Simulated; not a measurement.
Entries from a set of simulations; values are calculated unless marked as measured.

```
! title: linear Hf chain, moments started antiparallel under tension and compression
! method: DFT PBE, plane waves, PAW; relaxation of a chain's period (and 2 further levels or steps)
! program: unnamed code
! settings of one run: cutoff 420 eV, 1×1×13 k-mesh, Fermi-Dirac occupations, smearing width 0.05 eV, collinear spin, starting moments 1 -1 μB
! cost: 11 runs, 8.4 min in all on 4 threads of Arm Neoverse V2, shared host (the runs of this entry)
! notes: In doubt: warnings of the run leave room for a lower electronic state (in some of the runs), so energies may not be the lowest and differences between runs may mislead. Values taken over the cell’s volume include its vacuum. The program’s warnings: earlier solves read negative, negative dielectric reading and seeded moment not kept. Spin-orbit coupling is left out. Spin-orbit coupling is left out, which matters for the bands of heavy atoms. No search over magnetic orders was made; another may lie lower.
! relaxed cell length: 5.238 Å
! conductance at period × 0.88: 5.26 G₀
! conductance at period × 1.0: 4.29 G₀
! conductance at period × 1.13: 4.02 G₀
! conductance at period × 1.3: 2.51 G₀
! absolute moment at period × 0.88: 0 μB
! absolute moment at period × 1.0: 0 μB
! absolute moment at period × 1.3: 4.83 μB
CELL_PARAMETERS angstrom
7.50000 0.00000 0.00000
0.00000 7.50000 0.00000
0.00000 0.00000 5.23797
ATOMIC_POSITIONS crystal
Hf 0.50000 0.50000 0.00000
Hf 0.50000 0.50000 0.50000
```

[Logs are printed without paths, hosts, clocks, repeated set-up lines and the standing remarks that a program may print on its own settings, such as how far it seeks lower states.]

[Hosts, paths, dates, database ids (printed as entryN), source tags and the programs' standing remarks are cut or masked in the printed files.]
